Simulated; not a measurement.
## Tl2S (model cell, started as antifluorite): following an unstable mode

Aim: this structure of Tl2S (model cell, started as antifluorite) is to be tested for unstable modes, and one is followed downhill.

Method: DFT LDA, scalar-relativistic, plane waves, PAW.

The structure was built from a prototype and need not be the compound's stable phase.

## (1) The starting structure

The structure is cubic, space group Fm-3m (No. 225). The conventional cell has a = 7.029 Å, b = 7.029 Å, c = 7.029 Å, α = 90.00°, β = 90.00°, γ = 90.00°. Nearest to S lie 8 Tl at 3.04 Å. Nearest to Tl lie 4 S at 3.04 Å. Farther neighbours and most contacts between anions are not listed.

## (2) Phonons on a q mesh

The cell comes from relaxations at this level that are not shown. Stability and thermal properties need the whole zone. Linear response on a 2×2×2 q mesh gives force constants as far as a supercell of that size would.

File input.yaml:

```yaml
crystal:
  lattice:
    - [0.0, 3.5145152509, 3.5145152509]
    - [3.5145152509, 0.0, 3.5145152509]
    - [3.5145152509, 3.5145152509, 0.0]
  atoms:
    - { symbol: S, position: [0.0, 0.0, 0.0] }
    - { symbol: Tl, position: [0.25, 0.25, 0.25] }
    - { symbol: Tl, position: [0.75, 0.75, 0.75] }
kpoints:
  mp_grid: { grid: [8, 8, 8] }
hamiltonian:
  xc: lda
scf:
  occupations: { method: gaussian, width: 0.01 }
output:
  eigenvalues: true
phonons:
  method: dfpt
  qmesh: [2, 2, 2]
  temperatures: { t_max: 1000, t_step: 50 }
  qpath:
    path:
      - [[0.0, 0.0, 0.0], [0.5, 0.0, 0.5], [0.625, 0.25, 0.625]]
      - [[0.375, 0.375, 0.75], [0.0, 0.0, 0.0], [0.5, 0.5, 0.5], [0.5, 0.25, 0.75], [0.5, 0.0, 0.5]]
    npoints: 10
```

Started as:

```
> dft run input.yaml --threads 4 --pin off --max-ram 7168MiB --backend cpu --events-out ev --progress --plain --runs-dir out
```

Numbers of over 12 decimals in the logs are rounded to 6 here.

The log of the run:

```text
Warning: phonons: the dynamical matrix that this run interpolates holds no multipole term above the dipole-dipole one, and a site of this crystal is no centre of inversion, so its interpolated transverse optical and acoustic branches and sound speeds can stay off near Gamma, and the density of states and the thermodynamics with them. What a run solves at a wave vector of phonons.qpoints, Gamma apart, where the deck admits one, is free of this, and under fd what a larger phonons.supercell samples
Engine: dft, x86_64-unknown-linux-gnu
Pseudopotentials: kind: paw
Pseudopotential: S, paw, valence charge 6, recommended cutoff 420 eV (normal), S.paw
Pseudopotential: Tl, paw, valence charge 13, recommended cutoff 420 eV (normal), Tl.paw
Functional definition: SPW92
  exchange = slater_x
  correlation = pw_c
Crystal: 3 atoms, lattice volume = 86.821 Å³
Basis set: ecut = 420 eV, 1687 PW (Γ), exchange–correlation on 72×72×72 points (8 copies of the dense FFT grid, shifted against one another)
Bands: 20, of which v1, the nominal top of the filled ones, is band 16 counted from 1 (15 counted from 0)
Symmetry: 48 space group operations
k-points: 29 of 512
Non-local potential: S, projectors of the file, l = 0: 2, l = 1: 2, l = 2: 2
Non-local potential: Tl, projectors of the file, l = 0: 2, l = 1: 2, l = 2: 2, l = 3: 1
PAW form: soft (Blöchl's): semilocal exchange-correlation on the pseudo side does not see the compensation charge
PAW frozen core: S, regenerated for the run's functional, and the local potential with it (the file was generated under x = pbe(κ = 0.804, μ = 0.219515), c = pbe(β = 0.066725))
PAW frozen core: Tl, regenerated for the run's functional, and the local potential with it (the file was generated under x = pbe(κ = 0.804, μ = 0.219515), c = pbe(β = 0.066725))
PAW one-centre angular grid: S, 110 points (default); XC on 64 Gauss nodes
PAW one-centre angular grid: Tl, 590 points (default); XC on 64 Gauss nodes
Initial density: superposition of atomic densities (neutral atoms: chi_scale 0, normalization atom), corrected by the library's trained network
Initial wavefunctions: pseudopotential atomic-orbital guess
Functional: x = slater, c = lda
SCF iter   1: F=—  HF=-23163.174534 eV  |F-HF|=—  |Δ(HF+E_count)|=         —  Δρ=7.33e-3  dr2=8.65e-2  ethr=1.77e-3  ⟨swp⟩=5.8  Hψ=2724  notcnv=0
preconditioner: auto → none  [insulator: Δε(μ)=0.108 eV  Ē_g=11.613 eV  σ=0.010 eV  W_gap=1.00  n_scr=14 (ndim 8)  ℏωp=22.5 eV  f_vac=0.062  D(μ)=0.00/eV (n_scr^D=0)  ε∞_Penn≈4.8]
SCF iter   2: F=—  HF=-23163.158491 eV  |F-HF|=—  |Δ(HF+E_count)|=   1.60e-2  Δρ=4.69e-3  dr2=3.73e-2  ethr=2.70e-4  ⟨swp⟩=2.5  Hψ=1412  notcnv=0
SCF iter   3: F=—  HF=-23163.149155 eV  |F-HF|=—  |Δ(HF+E_count)|=   9.34e-3  Δρ=1.16e-3  dr2=1.08e-3  ethr=1.16e-4  ⟨swp⟩=2.0  Hψ=837  notcnv=0
SCF iter   4: F=—  HF=-23163.148880 eV  |F-HF|=—  |Δ(HF+E_count)|=   2.75e-4  Δρ=4.26e-4  dr2=8.04e-5  ethr=3.38e-6  ⟨swp⟩=1.4  Hψ=599  notcnv=0
SCF iter   5: F=—  HF=-23163.148854 eV  |F-HF|=—  |Δ(HF+E_count)|=   2.57e-5  Δρ=3.56e-5  dr2=5.36e-7  ethr=2.51e-7  ⟨swp⟩=2.2  Hψ=997  notcnv=0
SCF iter   6: F=—  HF=-23163.148856 eV  |F-HF|=—  |Δ(HF+E_count)|=   1.39e-6  Δρ=2.97e-6  dr2=5.44e-9  ethr=1.68e-9  ⟨swp⟩=1.7  Hψ=629  notcnv=0
SCF iter   7: F=—  HF=-23163.148856 eV  |F-HF|=—  |Δ(HF+E_count)|=   1.06e-9  Δρ=6.57e-7  dr2=1.50e-10  ethr=1.70e-11  ⟨swp⟩=2.0  Hψ=1008  notcnv=0
SCF iter   8: F=-23163.148856 eV  HF=-23163.148856 eV  |F-HF|=3.64e-12  |Δ(HF+E_count)|=  2.91e-11  Δρ=4.40e-8  dr2=9.00e-13  ethr=1.00e-12  ⟨swp⟩=5.1  Hψ=2558  notcnv=0
SCF 1 converged in 8 iterations: F = -23163.148856 eV  dr2 = 9.00e-13
  greatest PAW one-centre occupation: 0.964 electrons in one spin orbital (limit 2), on the Tl atom at site 2 (counted from 0), in its partial waves of l = 2
Initial density: read from a saved state, or passed on in memory by an earlier SCF of this step, an earlier step, the calling program or the single point that the run made first
iter 1 solved again at ethr=3.30e-8 eV; its pass at ethr=3.10e-3 eV (dr2=1.05e-5 eV) is discarded
SCF iter   1: F=—  HF=-23163.148859 eV  |F-HF|=—  |Δ(HF+E_count)|=         —  Δρ=4.81e-7  dr2=2.50e-10  ethr=3.30e-8  ⟨swp⟩=3.2  Hψ=4428  notcnv=0
eigensolver tolerance schedule: the retry pair's looser diagonalisation over-reported the residual by 42246.32 of it (diagonalisation noise at 0.82 of the residual, at the tolerance the schedule requests for it); recorded, not acted on — ethr = c·dr2/N_el stays at c = 1.0e-1
preconditioner: auto → none  [insulator: Δε(μ)=0.081 eV  Ē_g=11.674 eV  σ=0.010 eV  W_gap=1.00  n_scr=14 (ndim 8)  ℏωp=22.5 eV  f_vac=0.059  D(μ)=0.00/eV (n_scr^D=0)  ε∞_Penn≈4.7]
[...]
SCF 2 converged in 5 iterations: F = -23163.148856 eV  dr2 = 7.62e-12
k-points: 59 of 512 (irreducible under 8 space group operations, time reversal used)
[...]
eigensolver tolerance schedule: the retry pair's looser diagonalisation over-reported the residual by 226236.95 of it (diagonalisation noise at an unbounded share of the residual, at the tolerance the schedule requests for it); recorded, not acted on — ethr = c·dr2/N_el stays at c = 1.0e-1
preconditioner: auto → none  [insulator: Δε(μ)=0.081 eV  Ē_g=11.674 eV  n_scr=14 (ndim 8)  ℏωp=22.5 eV  f_vac=0.059  ε∞_Penn≈4.7]
[...]
SCF 3 converged in 3 iterations: F = -23163.148856 eV  dr2 = 1.31e-11
NSCF: frozen V_eff on 59 k-points
NSCF: frozen V_eff on 59 k-points
[...]
DFPT response loops at Γ: preconditioner auto → Resta (q_TF=auto, 2.310 Å⁻¹)  ε∞=27.2 (no band partly filled); β = 1.00, the filter's whole step (`scf.mixing.beta` (0.50) is not read by the response loops at its default; to damp them type it under 1.00, their step now; it binds the ground state too); Broyden in place of MSR1
k-points: 349 of 4096 (irreducible under 8 space group operations, time reversal used)
[...]
preconditioner: auto → none  [insulator: Δε(μ)=0.005 eV  Ē_g=11.669 eV  n_scr=14 (ndim 8)  ℏωp=22.5 eV  f_vac=0.059  ε∞_Penn≈4.7]
[...]
SCF iter  99: F=—  HF=-23163.148617 eV  |F-HF|=—  |Δ(HF+E_count)|=   4.47e-6  Δρ=2.07e-4  dr2=9.70e-5  ethr=2.57e-8  ⟨swp⟩=1.0  Hψ=15356  notcnv=0  recentre
SCF iter 100: F=—  HF=-23163.148617 eV  |F-HF|=—  |Δ(HF+E_count)|=   5.71e-7  Δρ=2.04e-4  dr2=9.46e-5  ethr=2.57e-8  ⟨swp⟩=1.0  Hψ=15356  notcnv=0
iter 1 solved again at ethr=2.22e-8 eV; its pass at ethr=3.10e-3 eV (dr2=7.11e-6 eV) is discarded
[...]
NSCF: frozen V_eff on 59 k-points
NSCF: frozen V_eff on 59 k-points
[...]
DFPT response loops at Γ: mixed as the last ones told, above
── the response to a field inside a basis, on 14×14×14 k-points: an SCF that follows is theirs, and a resumed run solves both again ──
Bands: 17, of which v1, the nominal top of the filled ones, is band 16 counted from 1 (15 counted from 0)
k-points: 280 of 2744 (irreducible under 12 space group operations)
Initial density: handed on by an earlier stage of this run
Initial wavefunctions: pseudopotential atomic-orbital guess (no wavefunctions were taken with the density)
Eigensolver: Dense (280 Hₖ)
SCF iter   1: F=—  HF=-23163.146957 eV  |F-HF|=—  |Δ(HF+E_count)|=         —  Δρ=3.11e-4  dr2=2.21e-4  ethr=1.00e-1
preconditioner: auto → none  [insulator: Δε(μ)=0.163 eV  Ē_g=10.127 eV  n_scr=14 (ndim 8)  ℏωp=22.5 eV  f_vac=0.059  ε∞_Penn≈6.0]
SCF iter   2: F=—  HF=-23163.146940 eV  |F-HF|=—  |Δ(HF+E_count)|=   1.64e-5  Δρ=2.73e-4  dr2=1.40e-4  ethr=6.90e-7
SCF iter   3: F=—  HF=-23163.146907 eV  |F-HF|=—  |Δ(HF+E_count)|=   3.34e-5  Δρ=5.06e-5  dr2=2.94e-6  ethr=4.36e-7
SCF iter   4: F=-23163.146907 eV  HF=-23163.146907 eV  |F-HF|=1.58e-8  |Δ(HF+E_count)|=   2.70e-7  Δρ=6.97e-6  dr2=5.66e-8  ethr=9.19e-9
SCF 1 converged in 4 iterations: F = -23163.146907 eV  dr2 = 5.66e-8
  greatest PAW one-centre occupation: 0.964 electrons in one spin orbital (limit 2), on the Tl atom at site 1 (counted from 0), in its partial waves of l = 2
DFPT response loops at Γ: preconditioner auto → Resta (q_TF=auto, 2.310 Å⁻¹)  ε∞=19.2 (no band partly filled); β = 1.00, the filter's whole step (`scf.mixing.beta` (0.50) is not read by the response loops at its default; to damp them type it under 1.00, their step now; it binds the ground state too); Broyden in place of MSR1
NSCF: frozen V_eff on 29 k-points
NSCF: frozen V_eff on 59 k-points
DFPT response loops at q = (0, 0, 0) (fractional): preconditioner auto → Resta (q_TF=auto, 2.310 Å⁻¹)  ε∞=27.2 (no band partly filled); β = 1.00, the filter's whole step (`scf.mixing.beta` (0.50) is not read by the response loops at its default; to damp them type it under 1.00, their step now; it binds the ground state too); Broyden in place of MSR1
NSCF: frozen V_eff on 300 k-points
DFPT response loops at q = (0, 0, -0.5) (fractional): mixed as the last ones told, above
NSCF: frozen V_eff on 190 k-points
DFPT response loops at q = (0, -0.5, -0.5) (fractional): mixed as the last ones told, above
SCF converged after 8 iterations
Free energy (F): -23163.148856 eV
Harris-Foulkes:  -23163.148856 eV  (|F-HF|=3.64e-12)
Internal energy: -23163.148856 eV  (E = F + TS)
E sigma→0 (E₀):  -23163.148856 eV
Fermi energy:    7.514179 eV
--- Per-component energies (eV) ---
  E_band       = -43.601206
  E_kinetic    = 771.079129
  E_local      = -2158.821809  (includes V_loc(G=0)·N_el)
  E_nonlocal   = 673.439873
  E_hartree    = 797.721846
  E_xc         = -554.474410
  E_vxc        = -374.031625  (∫ρ·V_xc dr)
  E_paw        = -20301.997343  (= ΣΔE_a)
  E_vpaw       = -550.710537  (= ΣTr[D̂ρ^β])
  E_aug_tail   = 0.000066  (compensation charges beyond the density's cutoff)
  E_ewald      = -2389.966284
  E_core_change = -0.129924  (= ΣΔE_core)
  E_smearing   = -0.000000  (= −TS)
  E_closure    = -0.000000  (closes the sum)
  Σ components = -23163.148856   (vs F -23163.148856, Δ=0.00e0)
--- Band table (eV; the first three rows and the last of 29) ---
  k-point 0: bands = [... 12 lower, 4.8451, 5.3277, 5.3277, 5.3277, 8.4456, 8.4456, 8.4456, 13.1696]
  k-point 1: bands = [... 12 lower, 4.2617, 5.2317, 5.2317, 5.5048, 8.6517, 8.6517, 9.2235, 12.6149]
  k-point 2: bands = [... 12 lower, 3.1902, 5.0380, 5.0380, 6.2048, 9.0748, 9.0748, 10.2058, 12.2470]
  k-point 28: bands = [... 12 lower, 1.0841, 3.6286, 6.5231, 6.5231, 8.2640, 8.9758, 11.8788, 11.8788]
--- Phonons (Γ-DFPT): 2 representative perturbations + reference (Σ response iterations 6) ---
  ASR residual: 6.152e-5 → 0.000e0 eV/Å²; symmetrization residual: 8.618e-6 eV/Å²
  ASR residual per site (eV/Å²): 2.59e-5 6.15e-5 6.15e-5
  Γ frequencies (cm⁻¹): 0.00 0.00 0.00 65.49 65.49 65.49 140.97 140.97 140.97
  Unit cell's response to a homogeneous field: 3 representative field directions (Σ response iterations 18)
  ε∞ (high-frequency dielectric tensor):
       55.575624     0.000000     0.000000
        0.000000    55.575624    -0.000000
        0.000000    -0.000000    55.575624
  ε⁰ (static dielectric tensor): not given — the deck does not say what the cell's rigid motions are, and on a molecule in a box or a wire the rigid rotations would enter the sum over the modes at Γ. For a crystal or a slab, whose only rigid motions are the translations, set phonons.rigid_motions: translations.
  Born effective charges Z* (e; rows j = field, columns β = displacement):
    site 0:
        -3.74366   -0.00000   -0.00000
         0.00000   -3.74366    0.00000
         0.00000    0.00000   -3.74366
    site 1:
         1.87183    0.00000   -0.00000
        -0.00000    1.87183    0.00000
        -0.00000   -0.00000    1.87183
    site 2:
         1.87183    0.00000    0.00000
        -0.00000    1.87183   -0.00000
         0.00000    0.00000    1.87183
  Z* charge neutrality: 4.384e-2 e pre-enforcement
  solved inside a basis spanned on the 8×8×8 k-mesh, on 14×14×14 k-points, which do not settle them: ε∞ is read to err by 1.5e3, Z* by 1.0e2 e; Z* is corrected for what the basis lacks
  optical modes at Γ without the LO–TO term, one row a degenerate level:
      ω (cm⁻¹)  modes    IR ((D/Å)²/amu)
         65.49      3             0.0000
        140.97      3            32.6292
  optical modes at Γ + LO–TO along q̂ = [1.0000, 0.0000, 0.0000]:
      ω (cm⁻¹)  modes    IR ((D/Å)²/amu)
         65.49      3             0.0000
        140.97      2            21.7528
        157.10      1            10.8764
  optical modes at Γ + LO–TO along q̂ = [0.0000, 1.0000, 0.0000]:
      ω (cm⁻¹)  modes    IR ((D/Å)²/amu)
         65.49      3             0.0000
        140.97      2            21.7528
        157.10      1            10.8764
  optical modes at Γ + LO–TO along q̂ = [0.0000, 0.0000, 1.0000]:
      ω (cm⁻¹)  modes    IR ((D/Å)²/amu)
         65.49      3             0.0000
        140.97      2            21.7528
        157.10      1            10.8764
--- Phonons (arbitrary-q DFPT): 3 irreducible q on the 2×2×2 mesh ---
  q = [0.0000, 0.0000, 0.0000] (star 1, of the zone-centre solve; hermiticity 7.93e-6, symmetrization 4.41e-12): -0.00 -0.00 0.00 65.49 65.49 65.49 140.97 140.97 140.97
  q = [0.0000, 0.0000, -0.5000] (star 4, 2 solved perturbations on 150 of 512 k-point pairs; hermiticity 1.06e-5, symmetrization 3.66e-12): 20.49 20.49 52.93 54.65 54.65 65.83 109.82 128.63 128.63
  q = [0.0000, -0.5000, -0.5000] (star 3, 4 solved perturbations in 308 linear systems a pass and spin channel, the states on 95 of 512 k-point pairs; hermiticity 6.33e-6, symmetrization 3.07e-13): -63.76 -63.76 35.32 38.23 38.23 74.55 97.35 97.35 167.32
  sum rule: each row above includes the acoustic sum rule's correction from the zone centre's row sums; it moved no ω² by more than (0.47 cm⁻¹)²
  mesh force constants: q→R imaginary residual 3.76e-17; ASR residual 6.152e-5 → 0.000e0 eV/Å²; symmetrization residual 2.665e-15 eV/Å²
  interpolated dispersion: 63 rows × 9 modes
  density of states and harmonic sums: on the 16×16×16 q-mesh, interpolated from the force constants of a 2×2×2 supercell (with the dipole–dipole term)
  largest difference from the sums on the solved wave vectors: F 2.74e-2 eV, S 3.21e-5 and C_V 5.79e-6 eV/K
  zero-point energy: 0.037099 eV/cell   skipped modes (ω ≤ 0): 157, of them read as no rigid motion or as one in doubt: 154 (1.069e0 modes/cell left out, lowest -63.76 cm⁻¹)   left out of the sums: 1.19e-1 of the cell's modes: C_V's classical limit lies that fraction below 3 k_B per atom; for a crystal, a wire or a layer, F and S can be off by more, and a phonons.interpolated_qmesh denser along its periods is the remedy for the sampling
```

It took 4.7 min on 4 threads of AMD EPYC 7R43, shared host; peak memory 1.2 GiB; 14 min of CPU time.

Numbers from this step:

```yaml
gap_on_the_k_mesh: 0.08124 eV
volume_per_atom: 28.94 Å³
sum_rule_residual_before_enforcement: 6.15e-5 eV/Å²
miss_of_the_charge_sum_rule: 0.04384 e
estimated_error_of_the_dielectric_tensor: 1513
estimated_error_of_the_born_charges: 103.8 e
lowest_frequency_on_the_path: -63.76 cm⁻¹
point_group: m-3m
highest_frequency_on_the_path_or_at_a_solved_wavevector: 167.3 cm⁻¹
highest_optical_mode_at_the_zone_centre_no_lo_to_term: 141.0 cm⁻¹
lowest_optical_zone_centre_mode: 65.49 cm⁻¹
mean_high_frequency_dielectric_constant: 55.58
largest_born_charge_third_of_the_trace: -3.744 e
top_of_the_zone_centre_spectrum_with_the_field: 157.1 cm⁻¹
lowest_mode_on_the_q_mesh_acoustic_modes_at_gamma_apart: -63.76 cm⁻¹
```

Frequencies (cm⁻¹) solved at each irreducible wavevector; negative means imaginary. Frequencies by wavevector, by row:

```
q in reciprocal lattice units  star  mode 1  mode 2  mode 3  mode 4  mode 5  mode 6  mode 7  mode 8  mode 9
                        0 0 0     1       0       0       0    65.5    65.5    65.5     141     141     141
                     0 0 -0.5     4    20.5    20.5    52.9    54.6    54.6    65.8   109.8   128.6   128.6
                  0 -0.5 -0.5     3   -63.8   -63.8    35.3    38.2    38.2    74.5    97.3    97.3   167.3
```

Interpolated from a 2×2×2 q mesh, with the LO-TO term (at Γ the limit along the path; where Γ stands inside the path, tables give the limit on arrival). The phonon branches at the labelled points (cm⁻¹):

| point | branch 1 | branch 2 | branch 3 | branch 4 | branch 5 | branch 6 | branch 7 | branch 8 | branch 9 |
| --- | --- | --- | --- | --- | --- | --- | --- | --- | --- |
| Γ | 0 | 0 | 0 | 66 | 66 | 66 | 141 | 141 | 157 |
| halfway | -24 | -24 | 52 | 53 | 56 | 56 | 116 | 116 | 164 |
| X | -64 | -64 | 35 | 38 | 38 | 74 | 97 | 97 | 167 |
| halfway | -57 | -56 | 35 | 40 | 40 | 74 | 97 | 99 | 162 |
| U | -40 | -25 | 36 | 41 | 43 | 72 | 98 | 106 | 147 |
| jump to K | -40 | -25 | 36 | 41 | 43 | 72 | 98 | 106 | 147 |
| halfway | -7 | 22 | 48 | 53 | 58 | 62 | 121 | 136 | 136 |
| Γ | 0 | 0 | 0 | 66 | 66 | 66 | 141 | 141 | 157 |
| halfway | 15 | 15 | 39 | 60 | 61 | 61 | 135 | 135 | 138 |
| L | 20 | 20 | 53 | 55 | 55 | 66 | 110 | 129 | 129 |
| halfway | -20 | 31 | 42 | 50 | 50 | 69 | 103 | 124 | 128 |
| W | -57 | 35 | 40 | 41 | 41 | 73 | 97 | 126 | 126 |
| halfway | -60 | -37 | 35 | 39 | 42 | 74 | 97 | 102 | 156 |
| X | -64 | -64 | 35 | 38 | 38 | 74 | 97 | 97 | 167 |

The phonon branches as a text plot (rows in cm⁻¹):

```
    162 |  *************                                      ***
    153 |**             **        *********                  *
    143 |**               *      ********* *                *
    134 |  **              *   ** ***     *******          *
    124 |    **             ******            *  ***********
    114 |      *           ****                ****
    105 |       **      *****                      *****    ***
     95 |         *********                             *********
     85 |
     76 |           *******                              ********
     66 |****    ***       **** ************    *********
     57 |   *****            *******        **********
     47 |    ** **        *******            *     ******* ***
     37 |   *     **********     *          *          **********
     28 |                  *****  **      **       ****
     18 |  *                 ** *****    *  *********       *
      8 | *                 *  *    **  ****
     -1 |**                          ****            *
    -11 |  **                   *****
    -20 |    ***           *                          *      *
    -30 |       *        **                            *
    -40 |                **                             *
    -49 |        *      *                                     *
    -59 |         ******                                 ********
         Γ           X  U|K            Γ         L        W     X
```

Symmetry leaves 3 wavevectors to solve. The lowest mode among them, the acoustic zeros apart, lies at q = (0, -0.5, -0.5) and is imaginary, 63.8i cm⁻¹, so the energy falls along it.

[end of part 1 of 3]

[Logs are printed without paths, hosts, clocks, repeated set-up lines and the standing remarks that a program may print on its own settings, such as how far it seeks lower states.]

[Hosts, paths, dates, database ids (printed as entryN), source tags and the programs' standing remarks are cut or masked in the printed files.]
